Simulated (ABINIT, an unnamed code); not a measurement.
Planning a run of ABINIT 10.8.3 on ZnCdTeSe (zincblende [001] superlattice) (Pmm2). The input:

```
acell 3*1.0 Angstrom
rprim 
  4.255382961394 0.000000000000 0.000000000000
  0.000000000000 4.206841292762 0.000000000000
  0.000000000000 0.000000000000 6.017789076836
ntypat 4
znucl 48 34 30 52
natom 4
typat 1 2 3 4
xred 
  0.000000000000 0.000000000000 0.143895198436
  0.500000000000 0.000000000000 0.394773256950
  0.500000000000 0.500000000000 0.608127872550
  0.000000000000 0.500000000000 0.851553511565
pp_dirpath "pseudos"
pseudos "Cd.upf, Se.upf, Zn.upf, Te.upf"
ecut 48
ngkpt 4 4 2
nshiftk 1
shiftk 0 0 0
kptopt 1
chksymbreak 0
istwfk *1
occopt 1
irdwfk 1
optdriver 4
nband 135
gwcalctyp 0
ecutsigx 48
symsigma 1
nkptgw 1
kptgw 
  0.0000000000 0.0000000000 0.0000000000
bdgw 
  43 46
ecuteps 6.5
irdscr 1
ppmodel 4
indata_prefix "in"
outdata_prefix "out"
tmpdata_prefix "tmp"
```

```sh
OMP_NUM_THREADS=1 mpirun -n 4 abinit run.abi > log
```

How long will it take on 4 MPI ranks of Arm Neoverse V1, shared host, and how much memory?

It took 42 s; on shared hardware allow 21 s to 83 s. Peak host memory was 4.1 GiB.

[Paths, hosts, dates, memory and timing lines, banners, echoed tables and standing remarks are left out of the program output.]

[Logs are printed without paths, hosts, clocks, repeated set-up lines and the standing remarks that a program may print on its own settings, such as how far it seeks lower states.]

[Runs of the session that timed out or met a known fault of the program may be left out.]

[Hosts, paths, dates, database ids (printed as entryN), source tags and the programs' standing remarks are cut or masked in the printed files.]

[G0W0 gaps are taken among the corrected bands and points alone; a level outside them can change the order at an edge.]

[Where the unnamed code stands beside ABINIT at settings called matched, ABINIT's density can come from a denser mesh and the files from another edition; pairs whose starting gaps differed by over 0.03 eV were left out, so agreement reads better than it is.]
